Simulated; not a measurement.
# RbCl (001) on HfN(001): work function and capacitance, part 3 of 5

Aim: how a film of RbCl (001) changes the work function of HfN(001), and how thick it looks to a field.

Plane-wave DFT, PBEsol-D3(BJ), built-in PAW (the session's first sound run).

So far, work function, upper face (eV): step 2 (the bare metal) 2.45; step 3 (18 atoms, units 1) 1.83.

### Step 6. Film on the metal, relaxed, 20 atoms, units 2

System of this step: 2 units of RbCl (001) on HfN(001). The cell holds 20 atoms: 8 Hf, 8 N, 2 Rb and 2 Cl. Cell: a = 4.653 Å, b = 4.653 Å, c = 30.823 Å, α = 90.0°, β = 90.0°, γ = 90.0°. Regions: metal, 16 atoms (8 Hf and 8 N); film, 4 atoms (2 Rb and 2 Cl). Vacuum lies along c.

The next thickness, treated alike, to see whether the work function has settled and what the added layers screen.

File input.yaml:

```yaml
crystal:
  lattice:
    - [4.65276262, 0.0, 0.0]
    - [0.0, 4.65276262, 0.0]
    - [0.0, 0.0, 30.8232840345]
  atoms:
    - { symbol: Hf, position: [0.0, 0.5, 0.2919870572] }
    - { symbol: Hf, position: [0.5, 0.0, 0.2919870572] }
    - { symbol: "N", position: [0.0, 0.0, 0.2919870572] }
    - { symbol: "N", position: [0.5, 0.5, 0.2919870572] }
    - { symbol: Hf, position: [0.0, 0.0, 0.3636296941] }
    - { symbol: Hf, position: [0.5, 0.5, 0.3636296941] }
    - { symbol: "N", position: [0.0, 0.5, 0.3636296941] }
    - { symbol: "N", position: [0.5, 0.0, 0.3636296941] }
    - { symbol: Hf, position: [0.0, 0.5, 0.435272331] }
    - { symbol: Hf, position: [0.5, 0.0, 0.435272331] }
    - { symbol: "N", position: [0.0, 0.0, 0.435272331] }
    - { symbol: "N", position: [0.5, 0.5, 0.435272331] }
    - { symbol: Hf, position: [0.0, 0.0, 0.5069149678] }
    - { symbol: Hf, position: [0.5, 0.5, 0.5069149678] }
    - { symbol: "N", position: [0.0, 0.5, 0.5069149678] }
    - { symbol: "N", position: [0.5, 0.0, 0.5069149678] }
    - { symbol: Rb, position: [0.5, 0.5, 0.6012754518] }
    - { symbol: Cl, position: [0.0, 0.0, 0.6012754518] }
    - { symbol: Rb, position: [0.0, 0.0, 0.7080129428] }
    - { symbol: Cl, position: [0.5, 0.5, 0.7080129428] }
kpoints:
  mp_grid: { grid: [8, 8, 1] }
hamiltonian:
  xc: pbesol
  dispersion: d3bj
scf:
  occupations: { method: fermi_dirac, width: 0.1 }
  convergence: { dr2_threshold: 1.0e-09 }
efield:
  axis: 3
  dipole_correction: true
  ramp_position: 0.97
  ramp_width: 0.06
relax:
  f_tol: 0.01
  max_steps: 90
  constraints: [{ sites: [0, 1, 2, 3, 4, 5, 6, 7] }]
output:
  dos: { projected: true, e_range: [-8, 6] }
  bader: true
  write_potential: true
  write_density: true
  volumetric_format: npy
  elf: true
```

The run is started by

```sh
$ dft run input.yaml --threads 4 --pin off --max-ram 12288MiB --backend cpu --events-out ev --progress --plain --runs-dir out
```

Numbers of over 12 decimals in the logs are rounded to 6 here.

Log:

```text
[...]
Crystal: 20 atoms, lattice volume = 667.269 Å³
Basis set: ecut = 420 eV, 13055 PW (Γ), exchange–correlation on 64×64×432 points (8 copies of the dense FFT grid, shifted against one another)
Bands: 168, of which v1, the nominal top of the filled ones, is band 140 counted from 1 (139 counted from 0)
Symmetry: 8 space group operations
[...]
k-points: 15 of 64
[...]
SCF iter   1: F=—  HF=-136404.138965 eV  |F-HF|=—  |Δ(HF+E_count)|=         —  Δρ=7.21e-3  dr2=1.80e0  ethr=1.77e-3  p=0.087 e·Å  D=2.37e-2 V/Å  ΔV_dip=-0.73 eV  dr2_dipole=5.30e-2  V_vac-E_F(+/−)=2.12/2.85 eV  ⟨swp⟩=8.0  Hψ=11105  notcnv=0  defer=12
[...]
SCF iter  14: F=-136403.958847 eV  HF=-136403.958847 eV  |F-HF|=6.40e-10  |Δ(HF+E_count)|=   7.63e-9  Δρ=1.22e-7  dr2=3.07e-10  ethr=1.00e-12  p=0.154 e·Å  D=4.19e-2 V/Å  ΔV_dip=-1.29 eV  dr2_dipole=7.15e-12  V_vac-E_F(+/−)=1.40/2.69 eV  ⟨swp⟩=17.0  Hψ=21085  notcnv=0
SCF 1 converged in 14 iterations: F = -136403.958847 eV  dr2 = 3.07e-10
[...]
relax step   1: F+E_penalty+E_count = -136403.95884711 eV  Δ(F+E_penalty+E_count) = +0.000e0 eV  max|allowed force component| = 3.344e0 eV/Å  Δτ_max = 0.0000 Å  (14 SCF iters, accepted)
[...]
SCF iter  12: F=-136404.307525 eV  HF=-136404.307525 eV  |F-HF|=1.72e-9  |Δ(HF+E_count)|=  9.31e-10  Δρ=1.36e-7  dr2=2.23e-10  ethr=1.00e-12  p=0.160 e·Å  D=4.35e-2 V/Å  ΔV_dip=-1.34 eV  dr2_dipole=4.62e-12  V_vac-E_F(+/−)=1.34/2.68 eV  ⟨swp⟩=15.5  Hψ=21496  notcnv=0
SCF 2 converged in 12 iterations: F = -136404.307525 eV  dr2 = 2.23e-10
[...]
relax step   2: F+E_penalty+E_count = -136404.30752467 eV  Δ(F+E_penalty+E_count) = -3.487e-1 eV  max|allowed force component| = 9.977e-1 eV/Å  Δτ_max = 0.1930 Å  (12 SCF iters, accepted)
SCF iter   1: F=—  HF=-136404.366808 eV  |F-HF|=—  |Δ(HF+E_count)|=         —  Δρ=1.71e-3  dr2=1.42e-1  ethr=9.56e-4  p=0.160 e·Å  D=4.35e-2 V/Å  ΔV_dip=-1.34 eV  dr2_dipole=6.75e-2  V_vac-E_F(+/−)=1.32/2.66 eV  ⟨swp⟩=4.5  Hψ=4748  notcnv=0  defer=49
[...]
SCF iter  11: F=-136404.362079 eV  HF=-136404.362079 eV  |F-HF|=1.08e-9  |Δ(HF+E_count)|=  2.91e-11  Δρ=9.28e-8  dr2=1.05e-10  ethr=1.00e-12  p=0.153 e·Å  D=4.14e-2 V/Å  ΔV_dip=-1.28 eV  dr2_dipole=1.65e-14  V_vac-E_F(+/−)=1.41/2.68 eV  ⟨swp⟩=10.5  Hψ=19253  notcnv=0
SCF 3 converged in 11 iterations: F = -136404.362079 eV  dr2 = 1.05e-10
relax step   3: F+E_penalty+E_count = -136404.36207898 eV  Δ(F+E_penalty+E_count) = -5.455e-2 eV  max|allowed force component| = 1.830e-1 eV/Å  Δτ_max = 0.0883 Å  (11 SCF iters, accepted)
[...]
relax step   4: F+E_penalty+E_count = -136404.36779034 eV  Δ(F+E_penalty+E_count) = -5.711e-3 eV  max|allowed force component| = 8.069e-2 eV/Å  Δτ_max = 0.0367 Å  (9 SCF iters, accepted)
[...]
relax step   5: F+E_penalty+E_count = -136404.36814173 eV  Δ(F+E_penalty+E_count) = -3.514e-4 eV  max|allowed force component| = 3.312e-2 eV/Å  Δτ_max = 0.0036 Å  (8 SCF iters, accepted)
SCF iter   1: F=—  HF=-136404.367652 eV  |F-HF|=—  |Δ(HF+E_count)|=         —  Δρ=7.61e-5  dr2=5.44e-5  ethr=2.69e-7  p=0.155 e·Å  D=4.19e-2 V/Å  ΔV_dip=-1.29 eV  dr2_dipole=6.52e-6  V_vac-E_F(+/−)=1.39/2.69 eV  ⟨swp⟩=2.3  Hψ=4749  notcnv=0
[...]
SCF iter   7: F=-136404.368209 eV  HF=-136404.368209 eV  |F-HF|=1.05e-9  |Δ(HF+E_count)|=   1.78e-9  Δρ=1.44e-7  dr2=3.98e-10  ethr=1.00e-12  p=0.155 e·Å  D=4.20e-2 V/Å  ΔV_dip=-1.29 eV  dr2_dipole=2.47e-10  V_vac-E_F(+/−)=1.39/2.69 eV  ⟨swp⟩=13.1  Hψ=21287  notcnv=0
SCF 6 converged in 7 iterations: F = -136404.368209 eV  dr2 = 3.98e-10
relax step   6: F+E_penalty+E_count = -136404.36820855 eV  Δ(F+E_penalty+E_count) = -6.681e-5 eV  max|allowed force component| = 1.751e-3 eV/Å  Δτ_max = 0.0037 Å  (7 SCF iters, accepted)
[...]
SCF converged after 7 iterations
Free energy (F): -136404.368209 eV
[...]
Internal energy: -136404.104791 eV  (E = F + TS)
E sigma→0 (E₀):  -136404.236500 eV
Entropy (-TS):   -0.263418 eV (-13.171 meV/atom)
Fermi energy:    6.803364 eV
Dipole field:    D = 0.042013 V/Å  (p = 0.154927 e·Å, saw-weighted, corrected)
Work function:   Φ+ = 1.3928 eV   Φ− = 2.6879 eV
[...]
--- Forces (eV/Å), atoms counted from 1 ---
  atom   1  Hf     0.00000000    -0.00000000     1.85239651
  atom   2  Hf     0.00000000     0.00000000     1.85239651
  atom   3  N     -0.00000000     0.00000000    -1.08096778
  atom   4  N     -0.00000000     0.00000000    -0.90811114
  atom   5  Hf     0.00000000     0.00000000     0.49208412
  atom   6  Hf     0.00000000     0.00000000     0.50922344
  atom   7  N     -0.00000000     0.00000000    -1.35853444
  atom   8  N     -0.00000000     0.00000000    -1.35853444
  atom   9  Hf    -0.00000000     0.00000000    -0.00038440
  atom  10  Hf     0.00000000     0.00000000    -0.00038440
  atom  11  N      0.00000000     0.00000000     0.00039221
  atom  12  N     -0.00000000     0.00000000    -0.00041393
  atom  13  Hf    -0.00000000     0.00000000    -0.00175066
  atom  14  Hf    -0.00000000    -0.00000000    -0.00108955
  atom  15  N      0.00000000     0.00000000     0.00077094
  atom  16  N     -0.00000000    -0.00000000     0.00077094
  atom  17  Rb     0.00000000     0.00000000     0.00068802
  atom  18  Cl     0.00000000     0.00000000     0.00144881
  atom  19  Rb    -0.00000000     0.00000000    -0.00016661
  atom  20  Cl     0.00000000    -0.00000000     0.00015475
  max |Σ_I F_I| component: 1.11e-5 eV/Å
--- Band table (eV; the first three rows and the last of 15) ---
  k-point 0: bands = [... 136 lower, 4.0773, 4.1287, 4.3537, 4.3537, 5.3707, 6.4377, 6.4702, 6.4702, ... 24 higher]
  k-point 1: bands = [... 136 lower, 4.1283, 4.3996, 4.7122, 4.7957, 5.8182, 6.5185, 6.6181, 6.7406, ... 24 higher]
  k-point 2: bands = [... 136 lower, 4.5686, 5.1470, 5.5559, 5.8195, 6.3893, 6.7052, 6.7691, 7.0086, ... 24 higher]
  k-point 14: bands = [... 136 lower, 7.3922, 7.7001, 7.7001, 8.2848, 8.3733, 8.3733, 8.9426, 8.9431, ... 24 higher]
--- Relaxed structure (6 steps of the walk, 6 accepted, 0 SCFs on fresh bases) ---
  F+E_penalty+E_count = -136404.36820855 eV   max|allowed force component| = 1.751e-3 eV/Å
  atoms:
    - { symbol: Hf, position: [0.0, 0.5, 0.291987] }
    - { symbol: Hf, position: [0.5, 0.0, 0.291987] }
    - { symbol: N, position: [0.0, 0.0, 0.291987] }
    - { symbol: N, position: [0.5, 0.5, 0.291987] }
    - { symbol: Hf, position: [0.0, 0.0, 0.363630] }
    - { symbol: Hf, position: [0.5, 0.5, 0.363630] }
    - { symbol: N, position: [0.0, 0.5, 0.363630] }
    - { symbol: N, position: [0.5, 0.0, 0.363630] }
    - { symbol: Hf, position: [-1.9041969424832314e-19, 0.5, 0.435124] }
    - { symbol: Hf, position: [0.5, 0.0, 0.435124] }
    - { symbol: N, position: [2.4098922128316753e-18, 0.0, 0.437145] }
    - { symbol: N, position: [0.5, 0.5, 0.435264] }
    - { symbol: Hf, position: [-4.39188130496478e-19, 0.0, 0.506574] }
    - { symbol: Hf, position: [0.5, 0.5, 0.502098] }
    - { symbol: N, position: [2.1777695318693373e-18, 0.5, 0.508607] }
    - { symbol: N, position: [0.5, 0, 0.508607] }
    - { symbol: Rb, position: [0.5, 0.5, 0.604679] }
    - { symbol: Cl, position: [-3.934764566441842e-18, 0.0, 0.598218] }
    - { symbol: Rb, position: [-5.6887783267106675e-18, 0.0, 0.703593] }
    - { symbol: Cl, position: [0.5, 0.5, 0.705614] }
--- Bader charges: 20 sites ---
  site symbol  charge [e]  shift [e]
     0     Hf      1.8869     0.0015
     1     Hf      1.8869     0.0015
     2      N     -1.8835     0.0014
     3      N     -1.8808     0.0013
     4     Hf      1.8676     0.0018
     5     Hf      1.8965     0.0020
     6      N     -1.8945     0.0022
     7      N     -1.8945     0.0022
     8     Hf      1.8444     0.0018
     9     Hf      1.8444     0.0018
    10      N     -1.9049     0.0022
    11      N     -1.8953     0.0033
    12     Hf      2.0307     0.0018
    13     Hf      1.8210     0.0025
    14      N     -1.8330     0.0010
    15      N     -1.8330     0.0010
    16     Rb      0.7883     0.0000
    17     Cl     -0.8261     0.0000
    18     Rb      0.8358     0.0000
    19     Cl     -0.8569     0.0000
  estimated error of the sums over rays = 7.4e-4 e
```

It took 8.6 min on 4 threads of Arm Neoverse V1, shared host; peak memory 3.3 GiB.

Step by step:

| step | energy less that of the first step (eV) | largest force component (eV/Å) |
| --- | --- | --- |
| 1 | 0.0000 | 3.3440 |
| 2 | -0.3487 | 0.9977 |
| 3 | -0.4032 | 0.1830 |
| 4 | -0.4089 | 0.0807 |
| 5 | -0.4093 | 0.0331 |
| 6 | -0.4094 | 0.0018 |

Forces are held to the 8 operations that the run works with; a distortion that breaks them can't arise in this run.

The atoms that moved most (Å):

| atom | dx | dy | dz | length |
| --- | --- | --- | --- | --- |
| Hf14 | 0.000 | 0.000 | -0.148 | 0.148 |
| Rb19 | 0.000 | 0.000 | -0.136 | 0.136 |
| Rb17 | 0.000 | 0.000 | 0.105 | 0.105 |
| Cl18 | 0.000 | 0.000 | -0.094 | 0.094 |
| Cl20 | 0.000 | 0.000 | -0.074 | 0.074 |
| N11 | 0.000 | 0.000 | 0.058 | 0.058 |
| N16 | 0.000 | 0.000 | 0.052 | 0.052 |
| N15 | 0.000 | 0.000 | 0.052 | 0.052 |

The relaxed structure:

```cif
data_structure
_symmetry_space_group_name_H-M 'P 1'
_symmetry_Int_Tables_number 1
_cell_length_a 4.6528
_cell_length_b 4.6528
_cell_length_c 30.8233
_cell_angle_alpha 90.000
_cell_angle_beta 90.000
_cell_angle_gamma 90.000
_cell_volume 667.27
loop_
_atom_site_label
_atom_site_type_symbol
_atom_site_fract_x
_atom_site_fract_y
_atom_site_fract_z
_atom_site_occupancy
Hf1 Hf 0.00000 0.50000 0.29199 1
Hf2 Hf 0.50000 0.00000 0.29199 1
N3 N 0.00000 0.00000 0.29199 1
N4 N 0.50000 0.50000 0.29199 1
Hf5 Hf 0.00000 0.00000 0.36363 1
Hf6 Hf 0.50000 0.50000 0.36363 1
N7 N 0.00000 0.50000 0.36363 1
N8 N 0.50000 0.00000 0.36363 1
Hf9 Hf 0.00000 0.50000 0.43512 1
Hf10 Hf 0.50000 0.00000 0.43512 1
N11 N 0.00000 0.00000 0.43714 1
N12 N 0.50000 0.50000 0.43526 1
Hf13 Hf 0.00000 0.00000 0.50657 1
Hf14 Hf 0.50000 0.50000 0.50210 1
N15 N 0.00000 0.50000 0.50861 1
N16 N 0.50000 0.00000 0.50861 1
Rb17 Rb 0.50000 0.50000 0.60468 1
Cl18 Cl 0.00000 0.00000 0.59822 1
Rb19 Rb 0.00000 0.00000 0.70359 1
Cl20 Cl 0.50000 0.50000 0.70561 1
```

This step gave:

```
energy at zero smearing        : -136404.2365 eV
work function, upper face      : 1.393 eV
work function, lower face      : 2.688 eV
dipole along the normal        : 0.1549 e·Å
step between the vacuum levels : -1.295 eV
```

The density of states has structure finer than the step of the table below, so its rows give means over 0.25 eV, whole bins alone (the curve runs from -8 to 2 eV). Peaks (eV: height): -5.790: 24.0, -5.330: 44.1, -4.280: 19.5, 1.930: 17.5.

The density of states by energy, zero at the Fermi level; means over each step:

energy (eV), density of states (states/eV a cell) and a bar:
```
    -7.75        3.0 ##
    -7.50        3.8 ###
    -7.25        6.2 #####
    -7.00        7.9 ######
    -6.75        7.3 ######
    -6.50        8.7 #######
    -6.25        7.7 ######
    -6.00       11.3 #########
    -5.75       20.4 #################
    -5.50       32.4 ###########################
    -5.25       36.3 ##############################
    -5.00       16.1 #############
    -4.75       12.0 ##########
    -4.50       15.4 #############
    -4.25       16.4 #############
    -4.00       12.7 ##########
    -3.75        9.4 ########
    -3.50        4.6 ####
    -3.25        1.9 #
    -3.00        0.5 
    -2.75        0.3 
    -2.50        0.9 
    -2.25        1.4 #
    -2.00        2.1 #
    -1.75        2.3 ##
    -1.50        2.4 ##
    -1.25        2.7 ##
    -1.00        3.4 ###
    -0.75        2.9 ##
    -0.50        3.1 ##
    -0.25        5.3 ####
     0.00        8.0 ######
     0.25        9.5 ########
     0.50        9.1 #######
     0.75        8.7 #######
     1.00        9.1 #######
     1.25        9.9 ########
     1.50       12.7 ##########
     1.75       12.9 ##########
```

Projected DOS per atom over height of the atomic layer and energy from the Fermi level. Layers: Hf2N2 Hf2N2 Hf2N2 Hf2N2 RbCl RbCl from below.

Ten even steps from '_' (0.00 states/eV) to '@' (4.05 states/eV), each cell a mean:
```
........____
..__....____
..____..____
..____..____
..____..____
____________
____________
____________
____________
____________
____________
____________
..____::____
--____--____
--....::____
::........@@
..====::##++
__::::..--__
__....______
__....______
__....______
____________
```
Columns: height of the atomic layer (Å) from 9 to 21.7 (not evenly spaced); rows upwards: energy from the Fermi level (eV) from -7.95 to 1.95.

Electrostatic potential energy in the ca plane at fractional y = 0.000, with atoms of Hf and N and Cl and Rb within 0.2 Å of it. With pseudopotentials it is smooth inside the atoms' cores, unlike the true potential.

Ten even steps from '0' (-55 eV) to '9' (9 eV), each cell a mean:
```
53334785116853334799521269997200058999999999
75346898779875346899864689998632579999999999
88778998889988788999999999999888899999999999
99889986567899899999999999999999999999999999
86358863335897448999999999999999999999999999
82016853434783006999999999999999999999999999
83027853334785117999999999999999999999999999
98779875346898779999999999999999999999999999
98889988778998889999999999999988999999999999
86567899889986567899987899999866789999999999
63335897348863335799732479998400268999999999
43434783005853333788510169997100058999999999
```
Columns run along c (16.0 Å, from fractional 0.34 to 0.86 of the cell; values clipped at the 3rd and 97th percentile), rows up along a (4.7 Å). Atoms in or near the plane, at fractional coordinates: Hf at (0.36, 0.00), N at (0.36, 0.50), Hf at (0.44, 0.50), N at (0.44, 0.00), Hf at (0.51, 0.00), N at (0.51, 0.50), Cl at (0.60, 0.00), Rb at (0.70, 0.00).

ELF in the ca plane at fractional y = 0.000, with atoms of Hf and N and Cl and Rb within 0.2 Å of it. It is the smooth field of the valence electrons, not physical close to the nuclei.

Values, 7 rows by 16 columns, each cell a mean:
```
0.00 0.00 0.00 0.00 0.01 0.02 0.21 0.72 0.67 0.40 0.76 0.38 0.67 0.50 0.70 0.49
0.00 0.00 0.00 0.01 0.02 0.04 0.13 0.32 0.32 0.20 0.28 0.19 0.33 0.23 0.27 0.23
0.00 0.00 0.00 0.01 0.03 0.05 0.06 0.46 0.60 0.46 0.71 0.35 0.68 0.33 0.69 0.70
0.00 0.00 0.00 0.01 0.03 0.05 0.05 0.65 0.76 0.53 0.48 0.46 0.82 0.46 0.54 0.69
0.00 0.00 0.00 0.01 0.02 0.05 0.07 0.32 0.43 0.38 0.64 0.28 0.50 0.24 0.61 0.59
0.00 0.00 0.00 0.00 0.01 0.03 0.16 0.48 0.49 0.21 0.36 0.23 0.50 0.31 0.33 0.22
0.00 0.00 0.00 0.00 0.01 0.02 0.22 0.70 0.58 0.46 0.80 0.43 0.55 0.52 0.76 0.57
```
Columns run along c (16.0 Å, from fractional 0.03 to 0.55 of the cell), rows up along a (4.7 Å). Atoms in or near the plane, at fractional coordinates: Hf at (0.29, 0.50), N at (0.29, 0.00), Hf at (0.36, 0.00), N at (0.36, 0.50), Hf at (0.44, 0.50), N at (0.44, 0.00), Hf at (0.51, 0.00), N at (0.51, 0.50).

Valence density in the ca plane at fractional y = 0.000, with atoms of Hf and N and Cl and Rb within 0.2 Å of it. It is the smooth field of the valence electrons, not physical close to the nuclei.

Values in e/Å³, 7 rows by 16 columns, each cell a mean:
```
 8  7  1  2  3 12  1  1  1  0  1  2  0  0  0  0
 1  1  0  0  0  1  0  0  0  0  0  0  0  0  0  0
 1  1  3  6  1  2  0  0  0  0  0  0  0  0  0  0
 2  2  8 17  1  3  0  0  0  0  0  0  0  0  0  0
 1  1  2  3  0  1  0  0  0  0  0  0  0  0  0  0
 1  1  0  1  1  2  0  0  1  0  0  1  0  0  0  0
12 10  1  2  4 18  1  1  1  0  1  2  0  0  0  0
```
Columns run along c (16.0 Å, from fractional 0.34 to 0.86 of the cell), rows up along a (4.7 Å). Atoms in or near the plane, at fractional coordinates: Hf at (0.36, 0.00), N at (0.36, 0.50), Hf at (0.44, 0.50), N at (0.44, 0.00), Hf at (0.51, 0.00), N at (0.51, 0.50), Cl at (0.60, 0.00), Rb at (0.70, 0.00).

The relaxation took 6 steps and lowered the energy by 0.41 eV; the largest force on the free atoms ends at 0.0018 eV/Å.

The work function is now 1.39 eV, -1.06 eV from the bare metal.

### Step 7. Single point, 20 atoms, units 2, field 0.1 V/Å

File input.yaml:

```yaml
crystal:
  lattice:
    - [4.65276262, 0.0, 0.0]
    - [0.0, 4.65276262, 0.0]
    - [0.0, 0.0, 30.8232840345]
  atoms:
    - { symbol: Hf, position: [0.0, 0.5, 0.2919870572] }
    - { symbol: Hf, position: [0.5, 0.0, 0.2919870572] }
    - { symbol: "N", position: [0.0, 0.0, 0.2919870572] }
    - { symbol: "N", position: [0.5, 0.5, 0.2919870572] }
    - { symbol: Hf, position: [0.0, 0.0, 0.3636296941] }
    - { symbol: Hf, position: [0.5, 0.5, 0.3636296941] }
    - { symbol: "N", position: [0.0, 0.5, 0.3636296941] }
    - { symbol: "N", position: [0.5, 0.0, 0.3636296941] }
    - { symbol: Hf, position: [0.0, 0.5, 0.4351243876] }
    - { symbol: Hf, position: [0.5, 0.0, 0.4351243876] }
    - { symbol: "N", position: [0.0, 0.0, 0.4371446564] }
    - { symbol: "N", position: [0.5, 0.5, 0.4352643429] }
    - { symbol: Hf, position: [0.0, 0.0, 0.5065737479] }
    - { symbol: Hf, position: [0.5, 0.5, 0.5020976293] }
    - { symbol: "N", position: [0.0, 0.5, 0.5086069494] }
    - { symbol: "N", position: [0.5, 0.0, 0.5086069494] }
    - { symbol: Rb, position: [0.5, 0.5, 0.6046792956] }
    - { symbol: Cl, position: [0.0, 0.0, 0.5982184024] }
    - { symbol: Rb, position: [0.0, 0.0, 0.7035931418] }
    - { symbol: Cl, position: [0.5, 0.5, 0.7056135944] }
kpoints:
  mp_grid: { grid: [8, 8, 1] }
hamiltonian:
  xc: pbesol
  dispersion: d3bj
scf:
  occupations: { method: fermi_dirac, width: 0.1 }
  convergence: { dr2_threshold: 1.0e-10 }
efield:
  axis: 3
  dipole_correction: true
  ramp_position: 0.97
  ramp_width: 0.06
  amplitude: 0.1
output:
  write_potential: true
  write_density: true
  volumetric_format: npy
```

Log:

```text
[...]
Crystal: 20 atoms, lattice volume = 667.269 Å³
Basis set: ecut = 420 eV, 13055 PW (Γ)
Bands: 168, of which v1, the nominal top of the filled ones, is band 140 counted from 1 (139 counted from 0)
Symmetry: 8 space group operations
[...]
k-points: 15 of 64
[...]
k-point 0: bands = [... 136 lower, 4.0502, 4.1020, 4.3280, 4.3280, 5.3443, 6.4105, 6.4445, 6.4445, ... 24 higher]
  k-point 1: bands = [... 136 lower, 4.1010, 4.3739, 4.6861, 4.7690, 5.7919, 6.4928, 6.5924, 6.7135, ... 24 higher]
  k-point 2: bands = [... 136 lower, 4.5428, 5.1197, 5.5294, 5.7929, 6.3629, 6.6794, 6.7428, 6.9591, ... 24 higher]
  k-point 14: bands = [... 136 lower, 7.3639, 7.6686, 7.6686, 8.2581, 8.3574, 8.3574, 8.9118, 8.9118, ... 24 higher]
[key lines of the parts left out:]
SCF converged after 24 iterations
Free energy (F): -136404.394810 eV
Fermi energy:    6.775608 eV
Dipole field:    D = 0.099887 V/Å  (p = 0.368338 e·Å, saw-weighted, corrected)
```

It took 3.4 min on 4 threads; peak memory 3.3 GiB; 13 min of CPU time.

The dipole is 0.368 e·Å.

(Part 3 of 5 ends here.)

[Logs are printed without paths, hosts, clocks, repeated set-up lines and the standing remarks that a program may print on its own settings, such as how far it seeks lower states.]

[Hosts, paths, dates, database ids (printed as entryN), source tags and the programs' standing remarks are cut or masked in the printed files.]

[Maps of the electrostatic potential energy from the program leave out the sawtooth potential of an applied field or a dipole correction, so their vacuum need not be flat; planar profiles and work functions include it.]
